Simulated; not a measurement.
# Ir(111) + 3 layers Ru(0001) / 4.0 Å vacuum / Ir(111) under bias

Wanted: I(V), the biased transmission and the potential profile of Ir(111) + 3 layers Ru(0001) / 4.0 Å vacuum / Ir(111).

Calculated with an electronic-structure code; plane-wave DFT, PBE, PAW files; density and current solved under bias between two reservoirs (Landauer), atoms on ideal sites; PAW set soft_1.

## Step 1: Set-up

The cell holds 25 atoms: 22 Ir and 3 Ru. Cell: a = 2.715 Å, b = 2.715 Å, c = 68.759 Å, α = 90.0°, β = 90.0°, γ = 120.0°. It derives from Ir and Ru. Regions: left lead, 14 atoms (11 Ir and 3 Ru); right lead, 11 atoms (11 Ir). Vacuum lies along c.

## Step 2: Current against voltage

The density is solved on a 8×8 mesh with one point along the slab's normal, since vacuum closes the cell; the transmission takes a finer 18×18 mesh, because tunnelling weighs small parts of the zone. The current is taken at 300 K, and the energy step of 0.036 eV resolves that Fermi function; the density is filled with the wider smearing of 0.1 eV, which the coarser mesh needs. The outer part of each lead acts as a reservoir. Both signs of the bias are run because the two electrodes differ.

input.yaml

```yaml
crystal:
  lattice:
    - [2.7148657757, 0.0, 0.0]
    - [-1.3574328878, 2.3511427296, 0.0]
    - [0.0, 0.0, 68.7585999987]
  atoms:
    - { symbol: Ir, position: [0.0, 0.0, 0.1018054469] }
    - { symbol: Ir, position: [0.3333333333, 0.6666666667, 0.1340440123] }
    - { symbol: Ir, position: [0.6666666667, 0.3333333333, 0.1662825777] }
    - { symbol: Ir, position: [0.0, 0.0, 0.1985211431] }
    - { symbol: Ir, position: [0.3333333333, 0.6666666667, 0.2307597085] }
    - { symbol: Ir, position: [0.6666666667, 0.3333333333, 0.2629982739] }
    - { symbol: Ir, position: [0.0, 0.0, 0.2952368393] }
    - { symbol: Ir, position: [0.3333333333, 0.6666666667, 0.3274754048] }
    - { symbol: Ir, position: [0.6666666667, 0.3333333333, 0.3597139702] }
    - { symbol: Ir, position: [0.0, 0.0, 0.3919525356] }
    - { symbol: Ir, position: [0.3333333333, 0.6666666667, 0.424191101] }
    - { symbol: Ru, position: [0.6666666667, 0.3333333333, 0.4557751785] }
    - { symbol: Ru, position: [0.3333333333, 0.6666666667, 0.4867047682] }
    - { symbol: Ru, position: [0.6666666667, 0.3333333333, 0.5176343579] }
    - { symbol: Ir, position: [0.0, 0.0, 0.575808899] }
    - { symbol: Ir, position: [0.3333333333, 0.6666666667, 0.6080474644] }
    - { symbol: Ir, position: [0.6666666667, 0.3333333333, 0.6402860298] }
    - { symbol: Ir, position: [0.0, 0.0, 0.6725245952] }
    - { symbol: Ir, position: [0.3333333333, 0.6666666667, 0.7047631607] }
    - { symbol: Ir, position: [0.6666666667, 0.3333333333, 0.7370017261] }
    - { symbol: Ir, position: [0.0, 0.0, 0.7692402915] }
    - { symbol: Ir, position: [0.3333333333, 0.6666666667, 0.8014788569] }
    - { symbol: Ir, position: [0.6666666667, 0.3333333333, 0.8337174223] }
    - { symbol: Ir, position: [0.0, 0.0, 0.8659559877] }
    - { symbol: Ir, position: [0.3333333333, 0.6666666667, 0.8981945531] }
kpoints:
  mp_grid: { grid: [8, 8, 1] }
hamiltonian:
  xc: pbe
  pseudopotentials: { kind: paw, paw: { folder: soft_1 } }
scf:
  occupations: { method: fermi_dirac, width: 0.1 }
  max_iter: 80
output:
  current_voltage:
    leads: [[4, 5], [18, 19]]
    bias: [0.5, -0.5, 1.0, -1.0]
    kmesh: [18, 18]
    de: 0.036
    electrode_ends: [13, 14]
  write_potential: true
  write_density: true
  volumetric_format: npy
  elf: true
```

Started as:

```
$ dft run input.yaml --threads 4 --pin off --max-ram 15360MiB --backend cpu --events-out ev --progress --plain --runs-dir out
```

Numbers of over 12 decimals in the logs are rounded to 6 here.

The program printed:

```text
Engine: dft, aarch64-unknown-linux-gnu
Pseudopotentials: kind: paw
Pseudopotential: Ir, paw, valence charge 17, recommended cutoff 420 eV (normal), soft_1/Ir.paw
Pseudopotential: Ru, paw, valence charge 16, recommended cutoff 420 eV (normal), soft_1/Ru.paw
Functional definition: PBE
  parameter kappa = 0.804
  parameter beta = 0.066725
  exchange = pbe_x(kappa = kappa, mu = beta*pi^2/3)
  correlation = pbe_c(beta = beta)
Crystal: 25 atoms, lattice volume = 438.889 Å³
Basis set: ecut = 420 eV, 8659 PW (Γ)
Bands: 254, of which v1, the nominal top of the filled ones, is band 211 counted from 1 (210 counted from 0)
Symmetry: 6 space group operations
Space group: P3m1 (ITA 156), of the structure as read, at distance tolerance 7.6e-5 Å
k-points: 10 of 64 (time reversal used)
Non-local potential: Ir, projectors of the file, l = 0: 3, l = 1: 2, l = 2: 2, l = 3: 1
Non-local potential: Ru, projectors of the file, l = 0: 3, l = 1: 2, l = 2: 2, l = 3: 1
PAW form: soft (Blöchl's): semilocal exchange-correlation on the pseudo side does not see the compensation charge
PAW one-centre angular grid: Ir, 590 points (default); XC on 64 Gauss nodes
PAW one-centre angular grid: Ru, 590 points (default); XC on 64 Gauss nodes
Initial wavefunctions: pseudopotential atomic-orbital guess
Functional: x = pbe(κ = 0.804, μ = 0.219515), c = pbe(β = 0.066725)
SCF iter   1: F=—  HF=-280246.964783 eV  |F-HF|=—  |Δ(HF+E_count)|=         —  Δρ=6.50e-2  dr2=2.05e2  ethr=3.10e-3  ⟨swp⟩=6.9  Hψ=9499  notcnv=0  defer=46
preconditioner: auto → LDOS  [metal: Δε(μ)=0.010 eV  Ē_g=6.708 eV  σ=0.100 eV  W_gap=0.02  n_scr=112 (ndim 8)  ℏωp=26.4 eV  f_vac=0.169  D(μ)=32.02/eV (n_scr^D=396)  β→1.0]
SCF iter   2: F=—  HF=-280245.812375 eV  |F-HF|=—  |Δ(HF+E_count)|=    1.15e0  Δρ=5.02e-2  dr2=3.95e1  ethr=3.10e-3  ⟨swp⟩=3.0  Hψ=6040  notcnv=0  defer=88
SCF iter   3: F=—  HF=-280242.940404 eV  |F-HF|=—  |Δ(HF+E_count)|=    2.87e0  Δρ=1.23e-2  dr2=1.01e0  ethr=3.10e-3  ⟨swp⟩=2.6  Hψ=5378  notcnv=0  defer=90
SCF iter   4: F=—  HF=-280242.659235 eV  |F-HF|=—  |Δ(HF+E_count)|=   2.81e-1  Δρ=2.24e-3  dr2=5.50e-2  ethr=2.40e-4  ⟨swp⟩=3.0  Hψ=6066  notcnv=0  defer=87
SCF iter   5: F=—  HF=-280242.660041 eV  |F-HF|=—  |Δ(HF+E_count)|=   8.05e-4  Δρ=8.19e-4  dr2=1.92e-2  ethr=1.30e-5  ⟨swp⟩=2.4  Hψ=3629  notcnv=0  defer=87
SCF iter   6: F=—  HF=-280242.660169 eV  |F-HF|=—  |Δ(HF+E_count)|=   1.29e-4  Δρ=3.27e-4  dr2=2.88e-3  ethr=4.55e-6  ⟨swp⟩=2.0  Hψ=3573  notcnv=0  defer=87
SCF iter   7: F=—  HF=-280242.660195 eV  |F-HF|=—  |Δ(HF+E_count)|=   2.61e-5  Δρ=1.14e-4  dr2=3.12e-4  ethr=6.82e-7  ⟨swp⟩=2.1  Hψ=3581  notcnv=0  defer=87
SCF iter   8: F=—  HF=-280242.660169 eV  |F-HF|=—  |Δ(HF+E_count)|=   2.59e-5  Δρ=5.11e-5  dr2=5.54e-5  ethr=7.40e-8  ⟨swp⟩=2.3  Hψ=3639  notcnv=0  defer=87
SCF iter   9: F=—  HF=-280242.660662 eV  |F-HF|=—  |Δ(HF+E_count)|=   4.93e-4  Δρ=1.94e-5  dr2=6.03e-6  ethr=1.31e-8  ⟨swp⟩=2.1  Hψ=3540  notcnv=0  defer=87
SCF iter  10: F=—  HF=-280242.660662 eV  |F-HF|=—  |Δ(HF+E_count)|=   6.29e-8  Δρ=7.90e-6  dr2=8.28e-7  ethr=1.43e-9  ⟨swp⟩=2.8  Hψ=3947  notcnv=0  defer=87
SCF iter  11: F=—  HF=-280242.660662 eV  |F-HF|=—  |Δ(HF+E_count)|=   5.98e-8  Δρ=3.28e-6  dr2=1.18e-7  ethr=1.96e-10  ⟨swp⟩=2.2  Hψ=3784  notcnv=0  defer=87
SCF iter  12: F=-280242.660662 eV  HF=-280242.660662 eV  |F-HF|=2.53e-8  |Δ(HF+E_count)|=   1.33e-8  Δρ=1.32e-6  dr2=3.16e-8  ethr=2.37e-11  ⟨swp⟩=11.0  Hψ=6781  notcnv=0
SCF 1 converged in 12 iterations: F = -280242.660662 eV  dr2 = 3.16e-8
  greatest PAW one-centre occupation: 1.000 electrons in one spin orbital (limit 2), on the Ir atom at site 10 (counted from 0), in its partial waves of l = 0
bias +0 V, iteration  1: dr2 3.49e-2 eV, mean Fermi level 19.3847 eV
bias +0 V, iteration  2: dr2 2.12e-3 eV, mean Fermi level 19.3868 eV
bias +0 V, iteration  3: dr2 4.52e-4 eV, mean Fermi level 19.3859 eV
bias +0 V, iteration  4: dr2 2.83e-5 eV, mean Fermi level 19.3863 eV
bias +0 V, iteration  5: dr2 5.82e-6 eV, mean Fermi level 19.3865 eV
bias +0 V, iteration  6: dr2 9.07e-7 eV, mean Fermi level 19.3867 eV
bias +0 V, iteration  7: dr2 5.04e-8 eV, mean Fermi level 19.3867 eV
bias +0.5 V, iteration  1: dr2 1.21e3 eV, mean Fermi level 19.3606 eV
bias +0.5 V, iteration  2: dr2 3.41e2 eV, mean Fermi level 19.3771 eV
bias +0.5 V, iteration  3: dr2 1.83e-1 eV, mean Fermi level 19.3783 eV
bias +0.5 V, iteration  4: dr2 2.15e-1 eV, mean Fermi level 19.3790 eV
bias +0.5 V, iteration  5: dr2 3.52e-2 eV, mean Fermi level 19.3768 eV
bias +0.5 V, iteration  6: dr2 3.39e-3 eV, mean Fermi level 19.3774 eV
bias +0.5 V, iteration  7: dr2 4.07e-4 eV, mean Fermi level 19.3778 eV
bias +0.5 V, iteration  8: dr2 1.71e-5 eV, mean Fermi level 19.3778 eV
bias +0.5 V, iteration  9: dr2 1.02e-6 eV, mean Fermi level 19.3777 eV
bias +0.5 V, iteration 10: dr2 6.23e-8 eV, mean Fermi level 19.3778 eV
bias -0.5 V, iteration  1: dr2 1.42e0 eV, mean Fermi level 19.3950 eV
bias -0.5 V, iteration  2: dr2 2.93e-2 eV, mean Fermi level 19.4029 eV
bias -0.5 V, iteration  3: dr2 1.37e-3 eV, mean Fermi level 19.4035 eV
bias -0.5 V, iteration  4: dr2 5.33e-4 eV, mean Fermi level 19.4024 eV
bias -0.5 V, iteration  5: dr2 2.17e-5 eV, mean Fermi level 19.4027 eV
bias -0.5 V, iteration  6: dr2 1.90e-5 eV, mean Fermi level 19.4029 eV
bias -0.5 V, iteration  7: dr2 5.18e-6 eV, mean Fermi level 19.4030 eV
bias -0.5 V, iteration  8: dr2 3.22e-7 eV, mean Fermi level 19.4030 eV
bias -0.5 V, iteration  9: dr2 1.05e-8 eV, mean Fermi level 19.4030 eV
bias +1 V, iteration  1: dr2 2.12e0 eV, mean Fermi level 19.3579 eV
bias +1 V, iteration  2: dr2 6.25e-1 eV, mean Fermi level 19.3665 eV
bias +1 V, iteration  3: dr2 7.95e-2 eV, mean Fermi level 19.3708 eV
bias +1 V, iteration  4: dr2 8.61e-3 eV, mean Fermi level 19.3670 eV
bias +1 V, iteration  5: dr2 1.33e-4 eV, mean Fermi level 19.3686 eV
bias +1 V, iteration  6: dr2 1.97e-4 eV, mean Fermi level 19.3694 eV
bias +1 V, iteration  7: dr2 1.03e-5 eV, mean Fermi level 19.3692 eV
bias +1 V, iteration  8: dr2 2.53e-7 eV, mean Fermi level 19.3693 eV
bias +1 V, iteration  9: dr2 3.38e-7 eV, mean Fermi level 19.3693 eV
bias +1 V, iteration 10: dr2 6.42e-9 eV, mean Fermi level 19.3693 eV
bias -1 V, iteration  1: dr2 4.38e0 eV, mean Fermi level 19.4124 eV
bias -1 V, iteration  2: dr2 1.07e0 eV, mean Fermi level 19.4229 eV
bias -1 V, iteration  3: dr2 2.13e-2 eV, mean Fermi level 19.4226 eV
bias -1 V, iteration  4: dr2 4.39e-3 eV, mean Fermi level 19.4210 eV
bias -1 V, iteration  5: dr2 6.45e-4 eV, mean Fermi level 19.4214 eV
bias -1 V, iteration  6: dr2 2.19e-4 eV, mean Fermi level 19.4217 eV
bias -1 V, iteration  7: dr2 6.03e-6 eV, mean Fermi level 19.4217 eV
bias -1 V, iteration  8: dr2 1.44e-7 eV, mean Fermi level 19.4217 eV
bias -1 V, iteration  9: dr2 7.49e-8 eV, mean Fermi level 19.4217 eV
transmission: 191 of 1887 steps passed
transmission: 380 of 1887 steps passed
[...]
transmission: 1887 of 1887 steps passed
WARN: The output density's exchange-correlation potential varies sharply where the density is thin. Do not read a vacuum level from v_tot or v_xc, or from such a field of the output density. On a cell that repeats whose density bears no net charge and no dipole along the vacuum's axis use v_es (v_loc + v_h of the components); under efield.dipole_correction with no amplitude use v_es + v_field, which holds any externa [...]
SCF converged after 12 iterations
Free energy (F): -280242.660662 eV
Harris-Foulkes:  -280242.660662 eV  (|F-HF|=2.53e-8)
Internal energy: -280241.622055 eV  (E = F + TS)
E sigma→0 (E₀):  -280242.141359 eV
Entropy (-TS):   -1.038607 eV (-41.544 meV/atom)
Fermi energy:    19.383926 eV
--- Per-component energies (eV) ---
  E_band       = -4546.389010
  E_kinetic    = 13258.101182
  E_local      = -769403.920734  (includes V_loc(G=0)·N_el)
  E_nonlocal   = 5417.948540
  E_hartree    = 379751.064822
  E_xc         = -5574.425107
  E_vxc        = -6290.884780  (∫ρ·V_xc dr)
  E_paw        = -214338.602607  (= ΣΔE_a)
  E_vpaw       = -7029.883099  (= ΣTr[D̂ρ^β])
  E_aug_tail   = 0.009527  (compensation charges beyond the density's cutoff)
  E_ewald      = 310648.202321
  E_smearing   = -1.038607  (= −TS)
  E_closure    = 0.000000  (closes the sum)
  Σ components = -280242.660662   (vs F -280242.660662, Δ=0.00e0)
--- Band table (eV; the first three rows and the last of 10) ---
  k-point 0: bands = [... 207 lower, 18.1525, 18.1525, 18.1555, 18.1555, 18.1585, 18.1585, 18.1879, 18.1879, ... 39 higher]
  k-point 1: bands = [... 207 lower, 17.8172, 17.8492, 17.9948, 17.9975, 18.0239, 18.0410, 18.1862, 18.1943, ... 39 higher]
  k-point 2: bands = [... 207 lower, 18.1581, 18.2335, 18.2337, 18.2799, 18.3348, 18.4315, 18.4549, 18.6128, ... 39 higher]
  k-point 9: bands = [... 207 lower, 19.6644, 19.7189, 19.8005, 19.8587, 19.8747, 19.8967, 19.9734, 20.0387, ... 39 higher]
--- Current–voltage curve ---
  leads      : [4, 5] from 7.00 to 29.17 and [18, 19] from 39.59 to 61.76 Å, reservoirs outside 21.11 and 47.65
  electrodes : end at 35.59 and 39.59 Å
  density    : 277 bands, filled at a thermal energy of 1.000e-1 eV; current at 300 K
  bias (V)   current (A)   every other point   every other energy   edges, levels   drop (V)   electrons moved   misfit (meV)   iterations
        +0      0.0000e0            0.0000e0             0.0000e0        0.0000e0     +0.000            0.00e0           30.9   7
      +0.5     1.3993e-5           1.2525e-5            1.3995e-5       1.6698e-9     +0.431           3.69e-3           31.7   10
      -0.5    -1.4068e-5          -1.3201e-5           -1.4030e-5       5.2179e-9     -0.440          -5.13e-3           36.7   9
        +1     2.5830e-5           2.4831e-5            2.5840e-5       7.3440e-8     +0.886           8.09e-3           34.6   10
        -1    -2.8423e-5          -2.9044e-5           -2.8401e-5       7.6390e-9     -0.877          -1.03e-2           42.7   9
  At 0 V the conductance is 2.8255e-5 S, 4.4266e14 S/m².
```

Run time: 15 min. Hardware: 4 threads of Arm Neoverse V1, shared host; peak memory 3.4 GiB; 56 min of CPU time.

Numbers from this step:

- free energy: -280242.6607 eV
- energy at zero smearing: -280242.1414 eV
- Fermi energy: 19.38 eV
- conductance at 0 V: 4.43e14 S/m²
- conductance at 0 V per cell: 0.3647 G₀
- current at 0.5 V: 1.40e-5 A
- voltage drop at 0.5 V: 0.4312 V
- current at -0.5 V: -1.41e-5 A
- voltage drop at -0.5 V: -0.4398 V
- current at 1 V: 2.58e-5 A
- voltage drop at 1 V: 0.8861 V
- current at -1 V: -2.84e-5 A
- voltage drop at -1 V: -0.8771 V
- cell area: 6.383 Å²
- I/V at the lowest positive bias, per cell: 0.3612 G₀

Cell area 6.383 Å². Table of current through one cell, I by bias:

```csv
bias (V),"current through one cell, I (μA)"
-1.000,-28.4
-0.500,-14.1
0.000,0
0.500,14.0
1.000,25.8
```

Curves for up to five of the biases; the window between the two Fermi levels is ±V/2. Table of transmission per spin, zone mean by energy, zero at the mean Fermi level; read off at these points:

```csv
energy (eV),0 V,0.5 V,-0.5 V,1 V,-1 V
-0.792,-,-,-,0.211,0.265
-0.684,-,-,-,0.193,0.259
-0.576,-,-,-,0.221,0.301
-0.468,-,0.274,0.288,0.280,0.328
-0.324,-,0.276,0.385,0.320,0.378
-0.216,0.290,0.297,0.389,0.326,0.407
-0.108,0.374,0.350,0.415,0.333,0.364
-0.072,0.379,0.375,0.416,0.338,0.352
0.000,0.358,0.421,0.340,0.301,0.336
0.108,0.386,0.385,0.291,0.348,0.429
0.216,0.347,0.332,0.382,0.397,0.369
0.324,-,0.302,0.398,0.350,0.343
0.468,-,0.338,0.327,0.286,0.380
0.576,-,-,-,0.258,0.355
0.684,-,-,-,0.284,0.293
0.792,-,-,-,0.271,0.272
```

Open channels of the leads at 0 V, zone mean against energy, zero at the Fermi level:

```csv
energy (eV),channels left,channels right
-0.288,1.45,1.45
-0.252,1.45,1.45
-0.216,1.45,1.45
-0.180,1.41,1.41
-0.144,1.41,1.41
-0.108,1.41,1.41
-0.072,1.49,1.49
-0.036,1.52,1.52
0.000,1.60,1.56
0.036,1.69,1.65
0.072,1.69,1.69
0.108,1.65,1.65
0.144,1.73,1.73
0.180,1.80,1.80
0.216,1.84,1.84
0.252,1.78,1.78
0.288,1.71,1.71
```

The Hartree potential energy less that at 0 V, planar mean by z:

```csv
z (Å),0.5 V (eV),-0.5 V (eV),1 V (eV),-1 V (eV)
0.0,-0.0139,0.0134,-0.0234,0.0308
2.5,0.104,-0.104,0.213,-0.204
5.0,0.217,-0.213,0.437,-0.425
7.5,0.240,-0.233,0.482,-0.462
10.0,0.238,-0.231,0.478,-0.459
12.5,0.231,-0.224,0.466,-0.448
15.0,0.221,-0.215,0.446,-0.432
17.5,0.215,-0.208,0.436,-0.420
20.0,0.218,-0.211,0.443,-0.425
22.5,0.224,-0.220,0.455,-0.441
25.0,0.214,-0.210,0.441,-0.418
27.5,0.202,-0.197,0.414,-0.391
30.0,0.170,-0.173,0.348,-0.340
32.5,0.118,-0.135,0.251,-0.255
35.0,0.0980,-0.159,0.205,-0.322
37.5,-0.0974,0.0122,-0.225,0.0309
40.0,-0.220,0.213,-0.441,0.391
42.5,-0.210,0.222,-0.445,0.428
45.0,-0.210,0.222,-0.438,0.436
47.5,-0.213,0.225,-0.443,0.445
50.0,-0.227,0.237,-0.464,0.472
52.5,-0.243,0.252,-0.490,0.504
55.0,-0.256,0.263,-0.512,0.529
57.5,-0.257,0.265,-0.514,0.532
60.0,-0.259,0.266,-0.517,0.535
62.5,-0.260,0.267,-0.520,0.537
65.0,-0.191,0.190,-0.376,0.384
67.5,-0.0735,0.0726,-0.142,0.149
```

Electrostatic potential energy in the ca plane at fractional y = 0.667, with atoms of Ir and Ru within 0.2 Å of it. With pseudopotentials it is smooth inside the atoms' cores, unlike the true potential.

Ten even steps from '0' (-58 eV) to '9' (24 eV), each cell a mean:
```
88999865689865689988899865689988999865799999
88999855689865689988899865689988999865789999
66789876789877789866689877789866789877899999
22479988899988898631368988898521379988999999
00158999999999998400048999998300058999999999
00158999999999998400048999998300058999999999
21379988999988898621268998998510279998999999
55789877899877789865689887899865789877899999
```
Columns run along c (16.0 Å, from fractional 0.32 to 0.56 of the cell; values clipped at the 3rd and 97th percentile), rows up along a (2.7 Å). Atoms in or near the plane, at fractional coordinates: Ir at (0.33, 0.33), Ir at (0.42, 0.33), Ru at (0.49, 0.33).

Valence density in the ca plane at fractional y = 0.667, with atoms of Ir and Ru within 0.2 Å of it. It is the smooth field of the valence electrons, not physical close to the nuclei.

Ten even steps from '0' (0 e/Å³) to '9' (10 e/Å³), each cell a mean:
```
00000011100011100000000011100000000011000000
00000011100011100000000011100000000011000000
11000001000001000011100000000011000000000000
45200000000000000135310000000145300000000000
88510000000000000268620000000389610000000000
88510000000000000268620000000389610000000000
55300000000000000145410000000145300000000000
11100000000001000011100000000011000000000000
```
Columns run along c (16.0 Å, from fractional 0.32 to 0.56 of the cell), rows up along a (2.7 Å). Atoms in or near the plane, at fractional coordinates: Ir at (0.33, 0.33), Ir at (0.42, 0.33), Ru at (0.49, 0.33).

ELF in the ca plane at fractional y = 0.667, with atoms of Ir and Ru within 0.2 Å of it. It is the smooth field of the valence electrons, not physical close to the nuclei.

Ten even steps from '0' (0.08) to '9' (0.60), each cell a mean:
```
44433466544456643344443256523333343356521000
44433466544456643344443356523333343366521000
56544455434345434456544345433355434345421000
99854434332333344699864433343699843333332100
87953444321234443797974443443898963444543100
87953444321234443797974443443898963444543100
99854434322344344699964433343699843333332100
66544345433345444456544334333356434344321000
```
Columns run along c (16.0 Å, from fractional 0.32 to 0.56 of the cell), rows up along a (2.7 Å). Atoms in or near the plane, at fractional coordinates: Ir at (0.33, 0.33), Ir at (0.42, 0.33), Ru at (0.49, 0.33).

The biased cycles converged, and the potential of a lead differs from one period to the next by at most 43 meV, within some hundredths of an eV as wanted.

By hand: at 1 V the transmission averages 0.336 per spin between −V/2 and V/2, so I ≈ G0 T V = 7.748×10⁻⁵ S × 0.336 × 1 V = 2.6e-5 A, against 2.6e-5 A from the program's sum.

## Step 3: Differences of the sweep

This step: plane-wave DFT, PBE, PAW files; density and current solved under bias between two reservoirs (Landauer), differences of the sweep; PAW set soft_1.

The dI/dV by differences by bias:

```csv
bias (V),dI/dV by differences (G0 a cell)
-0.750,0.371
-0.250,0.363
0.250,0.361
0.750,0.306
```

Rectification, by row:

```csv
|V| (V),I(+V) / |I(-V)|
0.5,0.9947
1,0.9088
```

## Step 4: Summary of results

- conductance at 0 V: 4.4e14 S/m²
- current density at -1 V: -4.45e14 A/m²
- current density at -0.5 V: -2.20e14 A/m²
- current density at 0.5 V: 2.19e14 A/m²
- current density at 1 V: 4.05e14 A/m²
- voltage drop at 1 V: 0.886 V

In words: The junction passes 4.0e14 A/m² at 1 V and has a conductance of 4.4e14 S/m² at 0 V. With 0.36 G0 per surface cell the junction lies between tunnelling and contact. 88.6 % of the bias falls between the cuts in the two leads at 1 V, the rest at the reservoirs. From 0.5 to 1 V in size, I/V changes by a factor of 0.92 on the positive branch (near linear) and 1.0 on the negative one (near linear). At ±1 V the current is 1.1 times larger when the upper lead has the higher Fermi level, and the half mesh gives the same sense (1.2). On every other k-point the current differs by up to 10 % (at 0.5 V), so the mesh isn't converged. Spin-orbit coupling is left out, which matters for Ir. Ru(0001) is stretched by 0.34 % in plane to fit Ir(111), at its own atomic volume.

[Logs are printed without paths, hosts, clocks, repeated set-up lines and the standing remarks that a program may print on its own settings, such as how far it seeks lower states.]

[Hosts, paths, dates, database ids (printed as entryN), source tags and the programs' standing remarks are cut or masked in the printed files.]
